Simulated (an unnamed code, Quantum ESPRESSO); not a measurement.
# Thickness dependence of 1T-HfTe2, part 6 of 8

Aim: screening, gap and ionisation potential of 1T-HfTe2 against the number of layers.

Quantum ESPRESSO 7.5; plane-wave DFT, PBEsol, GBRV ultrasoft pseudopotentials; geometry by the unnamed code with PAW datasets.

So far. Step 13 (Electrostatic potential, 2 layers): The slope in the vacuum is 0.100 eV/Å for an applied 0.10 V/Å, as it should be. Step 14 (Band structure, 2 layers: no field): By band count these two levels touch or overlap: there is no gap, and they are no band edges.

### Step 16. Geometry from the unnamed code, 3 layers

Level of this step: plane-wave DFT, PBE-D3(BJ), unnamed-code PAW (unnamed code).

System of this step: 1T-HfTe2, 3 layers, AA stacking. The cell holds 9 atoms: 6 Te and 3 Hf. Cell: a = 3.970 Å, b = 3.970 Å, c = 34.979 Å, α = 90.0°, β = 90.0°, γ = 120.0°. It derives from HfTe2. Vacuum lies along c.

File input.yaml:

```yaml
crystal:
  lattice:
    - [3.97, 0.0, 0.0]
    - [-1.985, 3.438120853, 0.0]
    - [0.0, 0.0, 34.9794419898]
  atoms:
    - { symbol: Te, position: [0.6666666667, 0.3333333333, 0.2429998741] }
    - { symbol: Hf, position: [0.0, 0.0, 0.2972195402] }
    - { symbol: Te, position: [0.3333333333, 0.6666666667, 0.3514392063] }
    - { symbol: Te, position: [0.6666666667, 0.3333333333, 0.4457803339] }
    - { symbol: Hf, position: [0.0, 0.0, 0.5] }
    - { symbol: Te, position: [0.3333333333, 0.6666666667, 0.5542196661] }
    - { symbol: Te, position: [0.6666666667, 0.3333333333, 0.6485607937] }
    - { symbol: Hf, position: [0.0, 0.0, 0.7027804598] }
    - { symbol: Te, position: [0.3333333333, 0.6666666667, 0.7570001259] }
kpoints:
  mp_grid: { grid: [6, 6, 1] }
hamiltonian:
  xc: pbe
  dispersion: d3bj
scf:
  occupations: { method: fermi_dirac, width: 0.05 }
  convergence: { dr2_threshold: 1.0e-08 }
efield:
  axis: 3
  dipole_correction: true
  ramp_position: 0.97
  ramp_width: 0.04
relax:
  f_tol: 0.01
  cell: { fix: [c, alpha, beta] }
output:
  write_potential: true
  write_density: true
  volumetric_format: npy
```

The run is started by

```console
> dft run input.yaml --threads 4 --pin off --max-ram 8192MiB --backend cpu --events-out ev --progress --plain --runs-dir out
```

Numbers of over 12 decimals in the logs are rounded to 6 here.

The program printed:

```text
[...]
Crystal: 9 atoms, lattice volume = 477.446 Å³
Basis set: ecut = 420 eV, 9405 PW (Γ), exchange–correlation on 54×54×480 points (8 copies of the dense FFT grid, shifted against one another)
Bands: 105, of which v1, the nominal top of the filled ones, is band 87 counted from 1 (86 counted from 0)
Symmetry: 6 space group operations
k-points: 7 of 36 (time reversal used)
[...]
SCF iter   1: F=—  HF=-89054.102363 eV  |F-HF|=—  |Δ(HF+E_count)|=         —  Δρ=1.09e-3  dr2=1.65e-2  ethr=1.77e-3  p=-0.000 e·Å  D=-1.82e-6 V/Å  ΔV_dip=0.00 eV  dr2_dipole=4.33e-7  V_vac-E_F(+/−)=4.70/4.70 eV  ⟨swp⟩=7.3  Hψ=2739  notcnv=0  defer=5
[...]
SCF iter   8: F=-89054.102321 eV  HF=-89054.102321 eV  |F-HF|=9.11e-9  |Δ(HF+E_count)|=   5.38e-8  Δρ=7.40e-7  dr2=2.99e-9  ethr=5.75e-12  p=0.000 e·Å  D=4.07e-7 V/Å  ΔV_dip=-0.00 eV  dr2_dipole=2.17e-13  V_vac-E_F(+/−)=4.78/4.78 eV  ⟨swp⟩=8.7  Hψ=4177  notcnv=0
SCF 1 converged in 8 iterations: F = -89054.102321 eV  dr2 = 2.99e-9
[...]
relax step   1: F+E_penalty+E_count = -89054.10232125 eV  Δ(F+E_penalty+E_count) = +0.000e0 eV  max|allowed force component| = 1.098e0 eV/Å  Δτ_max = 0.0000 Å  P = -3.326 GPa  Ω = 477.446 Å³  fix = [c, alpha, beta]  reactions: c -4.623 GPa  (8 SCF iters, accepted)
Crystal: 9 atoms, lattice volume = 461.760 Å³
Basis set: ecut = 420 eV, 9153 PW (Γ), exchange–correlation on 54×54×480 points (8 copies of the dense FFT grid, shifted against one another)
[...]
SCF iter  10: F=-89054.410164 eV  HF=-89054.410164 eV  |F-HF|=6.69e-10  |Δ(HF+E_count)|=   1.53e-9  Δρ=4.62e-7  dr2=1.71e-9  ethr=5.75e-12  p=0.000 e·Å  D=1.94e-7 V/Å  ΔV_dip=-0.00 eV  dr2_dipole=1.09e-13  V_vac-E_F(+/−)=4.75/4.75 eV  ⟨swp⟩=8.1  Hψ=4360  notcnv=0
SCF 2 converged in 10 iterations: F = -89054.410164 eV  dr2 = 1.71e-9
[...]
relax step   2: F+E_penalty+E_count = -89054.41016362 eV  Δ(F+E_penalty+E_count) = -3.078e-1 eV  max|allowed force component| = 8.261e-1 eV/Å  Δτ_max = 0.1947 Å  P = +1.350 GPa  Ω = 461.760 Å³  energy of the carried Pulay correction = +1.582e-3 eV  fix = [c, alpha, beta]  reactions: c +1.837 GPa  (10 SCF iters, accepted)
Crystal: 9 atoms, lattice volume = 459.386 Å³
Basis set: ecut = 420 eV, 9117 PW (Γ), exchange–correlation on 54×54×480 points (8 copies of the dense FFT grid, shifted against one another)
[...]
SCF iter  10: F=-89054.612956 eV  HF=-89054.612956 eV  |F-HF|=2.50e-9  |Δ(HF+E_count)|=   3.26e-9  Δρ=3.58e-7  dr2=4.89e-10  ethr=5.75e-12  p=0.000 e·Å  D=1.21e-6 V/Å  ΔV_dip=-0.00 eV  dr2_dipole=1.41e-12  V_vac-E_F(+/−)=4.78/4.78 eV  ⟨swp⟩=8.0  Hψ=4195  notcnv=0
SCF 3 converged in 10 iterations: F = -89054.612956 eV  dr2 = 4.89e-10
relax step   3: F+E_penalty+E_count = -89054.61295559 eV  Δ(F+E_penalty+E_count) = -2.028e-1 eV  max|allowed force component| = 8.324e-2 eV/Å  Δτ_max = 0.1920 Å  P = -0.375 GPa  Ω = 459.386 Å³  energy of the carried Pulay correction = +1.826e-3 eV  fix = [c, alpha, beta]  reactions: c -0.876 GPa  (10 SCF iters, accepted)
[...]
relax step   4: F+E_penalty+E_count = -89054.65654427 eV  Δ(F+E_penalty+E_count) = -4.359e-2 eV  max|allowed force component| = 5.882e-2 eV/Å  Δτ_max = 0.1922 Å  P = -0.176 GPa  Ω = 458.443 Å³  energy of the carried Pulay correction = +1.923e-3 eV  fix = [c, alpha, beta]  reactions: c -0.512 GPa  (9 SCF iters, accepted)
[...]
relax step   5: F+E_penalty+E_count = -89054.66923135 eV  Δ(F+E_penalty+E_count) = -1.269e-2 eV  max|allowed force component| = 3.589e-2 eV/Å  Δτ_max = 0.1931 Å  P = +0.003 GPa  Ω = 460.037 Å³  energy of the carried Pulay correction = +1.759e-3 eV  fix = [c, alpha, beta]  reactions: c +0.032 GPa  (9 SCF iters, accepted)
[...]
relax step   6: F+E_penalty+E_count = -89054.67003310 eV  Δ(F+E_penalty+E_count) = -8.018e-4 eV  max|allowed force component| = 2.733e-2 eV/Å  Δτ_max = 0.0375 Å  P = +0.020 GPa  Ω = 460.363 Å³  energy of the carried Pulay correction = +1.725e-3 eV  fix = [c, alpha, beta]  reactions: c +0.043 GPa  (8 SCF iters, accepted)
[...]
relax step   7: F+E_penalty+E_count = -89054.67020296 eV  Δ(F+E_penalty+E_count) = -1.699e-4 eV  max|allowed force component| = 2.639e-3 eV/Å  Δτ_max = 0.0046 Å  P = -0.004 GPa  Ω = 460.052 Å³  energy of the carried Pulay correction = +1.757e-3 eV  fix = [c, alpha, beta]  reactions: c -0.013 GPa  (5 SCF iters, accepted)
[...]
SCF iter   5: F=-89054.668365 eV  HF=-89054.668365 eV  |F-HF|=1.72e-9  |Δ(HF+E_count)|=   6.59e-9  Δρ=3.44e-7  dr2=3.08e-10  ethr=5.75e-12  p=-0.000 e·Å  D=-1.81e-6 V/Å  ΔV_dip=0.00 eV  dr2_dipole=5.03e-13  V_vac-E_F(+/−)=4.80/4.80 eV  ⟨swp⟩=12.4  Hψ=5000  notcnv=0
SCF 8 converged in 5 iterations: F = -89054.668365 eV  dr2 = 3.08e-10
relax step   8: F+E_penalty+E_count = -89054.66836520 eV  Δ(F+E_penalty+E_count) = +1.838e-3 eV  max|allowed force component| = 2.517e-3 eV/Å  Δτ_max = 0.0000 Å  P = -0.003 GPa  Ω = 460.052 Å³  fix = [c, alpha, beta]  reactions: c -0.012 GPa  stress off target by 6.95e-4 GPa on what of the cell is left free  SCF on the basis re-selected at this cell (its energy is not comparable with the rows above)  (5 SCF iters)
[...]
SCF converged after 5 iterations
Free energy (F): -89054.668365 eV
[...]
Internal energy: -89054.645447 eV  (E = F + TS)
E sigma→0 (E₀):  -89054.656906 eV
Entropy (-TS):   -0.022918 eV (-2.546 meV/atom)
Fermi energy:    4.652285 eV
Dipole field:    D = -0.000002 V/Å  (p = -0.000006 e·Å, saw-weighted, corrected)
Work function:   Φ+ = 4.8007 eV   Φ− = 4.8006 eV
[...]
--- Forces (eV/Å), atoms counted from 1 ---
  atom   1  Te     0.00000000     0.00000000     0.00169409
  atom   2  Hf     0.00000000    -0.00000000    -0.00156631
  atom   3  Te    -0.00000000    -0.00000000     0.00149491
  atom   4  Te     0.00000000     0.00000000     0.00027618
  atom   5  Hf    -0.00000000    -0.00000000    -0.00014963
  atom   6  Te    -0.00000000    -0.00000000    -0.00251696
  atom   7  Te     0.00000000     0.00000000     0.00079367
  atom   8  Hf     0.00000000     0.00000000     0.00177365
  atom   9  Te     0.00000000    -0.00000000    -0.00179963
  max |Σ_I F_I| component: 3.52e-8 eV/Å
--- Stress (GPa, compression-positive) ---
        0.000695      -0.000000       0.000000
        0.000000       0.000695      -0.000000
        0.000000      -0.000000      -0.011884
  P = ⅓ Tr σ = -0.0035 GPa (-0.035 kbar)
--- Band table (eV; the first three rows and the last of 7) ---
  k-point 0: bands = [... 83 lower, 5.1625, 5.1625, 5.2496, 5.2496, 5.4977, 5.6854, 5.6854, 5.7074, ... 14 higher]
  k-point 1: bands = [... 83 lower, 4.1146, 4.2667, 4.2700, 4.3631, 5.3250, 5.4504, 5.4965, 6.2984, ... 14 higher]
  k-point 2: bands = [... 83 lower, 3.5863, 3.6272, 3.7832, 3.9049, 4.7245, 4.8430, 4.9327, 6.8899, ... 14 higher]
  k-point 6: bands = [... 83 lower, 2.4689, 2.4692, 2.6421, 2.6423, 6.3457, 6.4087, 6.4386, 6.5200, ... 14 higher]
--- Relaxed structure (7 steps of the walk, 7 accepted, 1 SCFs on fresh bases) ---
[...]
cell:  # Å, volume = 460.0517 Å³
    - [3.897010, 0.0, 0]
    - [-1.948505, 3.374910, 0]
    - [0, 0, 34.9794419898]
  atoms:
    - { symbol: Te, position: [0.666667, 0.333333, 0.259255] }
    - { symbol: Hf, position: [0, 0, 0.310734] }
    - { symbol: Te, position: [0.333333, 0.666667, 0.361772] }
    - { symbol: Te, position: [0.666667, 0.333333, 0.448867] }
    - { symbol: Hf, position: [0, 0, 0.500031] }
    - { symbol: Te, position: [0.333333, 0.666667, 0.551195] }
    - { symbol: Te, position: [0.666667, 0.333333, 0.638196] }
    - { symbol: Hf, position: [0, 0, 0.689235] }
    - { symbol: Te, position: [0.333333, 0.666667, 0.740714] }
```

The job ended after 65 s (4 threads of AMD EPYC 7R32 (Zen 2), shared host; peak memory 1.4 GiB; 4.2 min of CPU time).

Relaxation path:

| step | energy less that of the first step (eV) | largest force component (eV/Å) | pressure (GPa) | volume (Å³) |
| --- | --- | --- | --- | --- |
| 1 | 0.0000 | 1.0979 | -3.33 | 477.45 |
| 2 | -0.3078 | 0.8261 | 1.35 | 461.76 |
| 3 | -0.5106 | 0.0832 | -0.37 | 459.39 |
| 4 | -0.5542 | 0.0588 | -0.18 | 458.44 |
| 5 | -0.5669 | 0.0359 | 0.00 | 460.04 |
| 6 | -0.5677 | 0.0273 | 0.02 | 460.36 |
| 7 | -0.5679 | 0.0026 | 0.00 | 460.05 |
| 8* | -0.5660 | 0.0025 | 0.00 | 460.05 |

Relaxation steps marked * repeat the geometry before them on a plane-wave basis chosen anew for their cell, so energy and pressure can jump there.

| cell as run | before | after | change |
| --- | --- | --- | --- |
| a (Å) | 3.970 | 3.897 | -1.8 % |
| b (Å) | 3.970 | 3.897 | -1.8 % |

The atoms that moved most (Å, along periodic axes as changes of fractional coordinates times the final cell, across vacuum about the mean position):

| atom | dx | dy | dz | length |
| --- | --- | --- | --- | --- |
| Te9 | 0.000 | 0.000 | -0.570 | 0.570 |
| Te1 | 0.000 | 0.000 | 0.569 | 0.569 |
| Hf8 | 0.000 | 0.000 | -0.474 | 0.474 |
| Hf2 | 0.000 | 0.000 | 0.473 | 0.473 |
| Te7 | 0.000 | 0.000 | -0.363 | 0.363 |
| Te3 | 0.000 | 0.000 | 0.361 | 0.361 |
| Te4 | 0.000 | 0.000 | 0.108 | 0.108 |
| Te6 | 0.000 | 0.000 | -0.106 | 0.106 |

Numbers from this step:

* free energy: -89054.6684 eV
* energy at zero smearing: -89054.6569 eV
* smearing term TS: 0.02292 eV
* Fermi energy: 4.652 eV
* work function of the upper face: 4.801 eV
* work function of the lower face: 4.801 eV
* dipole along the normal: -6.19e-6 e·Å

### Step 17. SCF with pw.x, 3 layers: no field

Level of this step: plane-wave DFT, PBEsol, GBRV ultrasoft pseudopotentials (Quantum ESPRESSO 7.5).

File n3.f0.in:

```
&control
  prefix = 'n3.f0'
  outdir = './out'
  pseudo_dir = './pseudo'
  calculation = 'scf'
  tprnfor = .true.
  tefield = .true.
  dipfield = .true.
/
&system
  ibrav = 0
  nat = 9
  ntyp = 2
  ecutwfc = 40
  ecutrho = 200
  occupations = 'smearing'
  smearing = 'fd'
  degauss = 0.004
  edir = 3
  emaxpos = 0.97
  eopreg = 0.04
  eamp = 0.0
  nbnd = 40
/
&electrons
  conv_thr = 1e-09
  mixing_beta = 0.4
  electron_maxstep = 120
  mixing_mode = 'plain'
/
ATOMIC_SPECIES
  Te  127.6000  te_pbesol_v1.uspp.F.UPF
  Hf  178.4900  hf_pbesol_v1.uspp.F.UPF
CELL_PARAMETERS angstrom
  3.89701023633154 0.00000000000000 0.00000000000000
  -1.94850511816577 3.37490986347111 -0.00000000000000
  0.00000000000000 -0.00000000000000 34.97944198980000
ATOMIC_POSITIONS crystal
  Te  0.666666666667 0.333333333333 0.259254795677
  Hf  0.000000000000 0.000000000000 0.310734055272
  Te  0.333333333333 0.666666666667 0.361771998889
  Te  0.666666666667 0.333333333333 0.448867306467
  Hf  0.000000000000 0.000000000000 0.500031177603
  Te  0.333333333333 0.666666666667 0.551195330644
  Te  0.666666666667 0.333333333333 0.638196180391
  Hf  -0.000000000000 -0.000000000000 0.689234756875
  Te  0.333333333333 0.666666666667 0.740714398183
K_POINTS automatic
  6 6 1 0 0 0
```

The run is started by

```console
> OMP_NUM_THREADS=1 mpirun -n 4 pw.x -nk 2 -in n3.f0.in > n3.f0.out
```

The program printed:

```text
[banner, memory and clock lines left out]
Program PWSCF v.7.5 starts
[...]
number of electrons       =        72.00
     number of Kohn-Sham states=           40
     kinetic-energy cutoff     =      40.0000  Ry
     charge density cutoff     =     200.0000  Ry
[...]
number of k points=    20  Fermi-Dirac smearing, width (Ry)=  0.0040
[...]
Dense  grid:   148401 G-vectors     FFT dimensions: (  36,  36, 300)
[...]
negative rho (up, down):  3.467E-01 0.000E+00
[...]
Starting wfcs are   63 randomized atomic wfcs
[...]
negative rho (up, down):  3.338E-01 0.000E+00
[...]
estimated scf accuracy    <       3.34178321 Ry
[...]
negative rho (up, down):  3.312E-01 0.000E+00
[...]
estimated scf accuracy    <       0.54639299 Ry
[...]
negative rho (up, down):  3.310E-01 0.000E+00
[...]
estimated scf accuracy    <      28.42214088 Ry
[...]
negative rho (up, down):  3.311E-01 0.000E+00
[...]
estimated scf accuracy    <       2.45317237 Ry
[...]
negative rho (up, down):  3.312E-01 0.000E+00
[...]
estimated scf accuracy    <       6.66687265 Ry
[...]
negative rho (up, down):  3.328E-01 0.000E+00
[...]
estimated scf accuracy    <       0.07672726 Ry
[...]
negative rho (up, down):  3.327E-01 0.000E+00
[...]
estimated scf accuracy    <       0.18376023 Ry
[...]
negative rho (up, down):  3.331E-01 0.000E+00
[...]
estimated scf accuracy    <       0.09350106 Ry
[...]
negative rho (up, down):  3.337E-01 0.000E+00
[...]
estimated scf accuracy    <       0.03045449 Ry
[...]
negative rho (up, down):  3.339E-01 0.000E+00
[...]
estimated scf accuracy    <       0.01128036 Ry
[...]
negative rho (up, down):  3.341E-01 0.000E+00
[...]
estimated scf accuracy    <       0.00453514 Ry
[...]
negative rho (up, down):  3.343E-01 0.000E+00
[...]
estimated scf accuracy    <       0.00264570 Ry
[...]
negative rho (up, down):  3.343E-01 0.000E+00
[...]
estimated scf accuracy    <       0.00162152 Ry
[...]
negative rho (up, down):  3.344E-01 0.000E+00
[...]
estimated scf accuracy    <       0.00002488 Ry
[...]
negative rho (up, down):  3.344E-01 0.000E+00
[...]
estimated scf accuracy    <       0.00104761 Ry
[...]
negative rho (up, down):  3.344E-01 0.000E+00
[...]
estimated scf accuracy    <       0.00019685 Ry
[...]
negative rho (up, down):  3.344E-01 0.000E+00
[...]
estimated scf accuracy    <       0.00004123 Ry
[...]
negative rho (up, down):  3.344E-01 0.000E+00
[...]
estimated scf accuracy    <       0.00000302 Ry
[...]
negative rho (up, down):  3.344E-01 0.000E+00
[...]
estimated scf accuracy    <       0.00000142 Ry
[...]
negative rho (up, down):  3.344E-01 0.000E+00
[...]
estimated scf accuracy    <       0.00000018 Ry
[...]
negative rho (up, down):  3.344E-01 0.000E+00
[...]
estimated scf accuracy    <       0.00000019 Ry
[...]
negative rho (up, down):  3.344E-01 0.000E+00
[...]
estimated scf accuracy    <          5.8E-09 Ry
[...]
negative rho (up, down):  3.344E-01 0.000E+00
[...]
Total length         63.4575 bohr
[...]
estimated scf accuracy    <       0.00000001 Ry
[...]
negative rho (up, down):  3.344E-01 0.000E+00
[...]
Computed dipole along edir(3) :
        Dipole               -0.0001 Ry au,         -0.0004 Debye
        Dipole field         -0.0000 Ry au,
        Potential amp.        0.0001 Ry
        Total length         63.4575 bohr
[...]
the Fermi energy is     2.5673 ev
!    total energy              =    -634.74226167 Ry
     estimated scf accuracy    <          6.1E-10 Ry
     smearing contrib. (-TS)   =      -0.00198247 Ry
     internal energy E=F+TS    =    -634.74027919 Ry
[...]
one-electron contribution =   -3195.69561215 Ry
     hartree contribution      =    1606.47101636 Ry
     xc contribution           =    -312.01730685 Ry
     ewald contribution        =    1266.50162345 Ry
     electric field correction =       0.00000000 Ry
     convergence has been achieved in  24 iterations
     negative rho (up, down):  3.344E-01 0.000E+00
[...]
Total force =     0.018251     Total SCF correction =     0.000087
[...]
```

Numbers from this step:

```
free energy                          : -8636.1084 eV
energy at zero smearing              : -8636.0949 eV
Fermi energy                         : 2.567 eV
dipole along the normal              : -8.33e-5 e·Å
valence top, on the run's zero       : 3.186 eV
conduction bottom, on the run's zero : 2.443 eV
```

By band count these two levels touch or overlap: there is no gap, and they are no band edges.

### Step 18. Potential by pp.x, 3 layers

File n3.f0.pot.in:

```
&inputpp
  prefix = 'n3.f0'
  outdir = './out'
  filplot = 'n3.f0.pot.dat'
  plot_num = 11
/
```

The run is started by

```console
> OMP_NUM_THREADS=1 mpirun -n 4 pp.x -in n3.f0.pot.in > n3.f0.pot.out
```

Numbers from this step:

| Quantity | Value |
| --- | --- |
| work function of the upper face | 4.885 eV |
| slope of the potential above | 8.31e-5 eV/Å |
| upper vacuum line continued to the top atoms, over the Fermi level | 4.885 eV |
| work function of the lower face | 4.884 eV |
| slope of the potential below | -5.87e-5 eV/Å |
| lower vacuum line continued to the bottom atoms, over the Fermi level | 4.884 eV |

[end of part 6 of 8]

[Logs are printed without paths, hosts, clocks, repeated set-up lines and the standing remarks that a program may print on its own settings, such as how far it seeks lower states.]

[Hosts, paths, dates, database ids (printed as entryN), source tags and the programs' standing remarks are cut or masked in the printed files.]

[Maps of the electrostatic potential energy from the unnamed code leave out the sawtooth potential of an applied field or a dipole correction, so their vacuum need not be flat; planar profiles and work functions include it.]
